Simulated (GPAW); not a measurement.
# Calculated records

## STM contrast on 1T-GeI2 monolayer

The cell holds 3 atoms: 2 I and 1 Ge. Its edges and angles: a = 4.300 Å, b = 4.300 Å, c = 19.488 Å, α = 90.0°, β = 90.0°, γ = 120.0°. Vacuum lies along c.

```xyz
3
Lattice="4.2997 0.0000 0.0000 -2.1499 3.7237 0.0000 0.0000 0.0000 19.4885" Properties=species:S:1:pos:R:3
I     2.1499    1.2412    8.0000
Ge    0.0000    0.0000    9.7443
I     0.0000    2.4824   11.4885
```

```
method                                                                           : GPAW, PAW setups; slab in vacuum (and 1 further level or step)
program                                                                          : GPAW 26.7.0
settings of one run                                                              : mode pw, cutoff 400 eV, PBE, k mesh (9, 9), fermi-dirac smearing, smearing width 0.05 eV, nbands 200, dipole on, probe 5.8 Å, height 3.5 Å, vac 8 Å, STM (-0.5, 0.5) V
cost                                                                             : 3 runs, 8.3 min in all on 1 thread of Intel Xeon at 2.80GHz (Skylake/Cascade Lake), shared host (the runs of this entry)
notes                                                                            : The layer’s cell and atoms come from the relaxation; spin-orbit coupling and temperature are left out.
work function, both faces (Fermi level placed in the gap by the smearing)        : 4.85 eV
ionisation energy from the upper face (highest filled level on the mesh)         : 5.97 eV
electron affinity from the upper face (lowest empty Kohn-Sham level on the mesh) : 3.86 eV
dipole along the normal                                                          : 0.0011 e Å, near the numerical noise
```

With plane waves and PBE the ionisation energy from the upper face is 5.97 eV and the Kohn-Sham electron affinity 3.86 eV. The levels nearest the Fermi level on the mesh lie 2.11 eV apart, so the slab is gapped there: the smearing puts the Fermi level inside the gap, and from either face the ionisation energy is the work function plus 1.1 eV. Both are Kohn-Sham levels on the mesh, and semilocal gaps are too small, so the affinity tends to come out too large and the ionisation energy too small.

[Logs are printed without paths, hosts, clocks, repeated set-up lines and the standing remarks that a program may print on its own settings, such as how far it seeks lower states.]

[Hosts, paths, dates, database ids (printed as entryN), source tags and the programs' standing remarks are cut or masked in the printed files.]
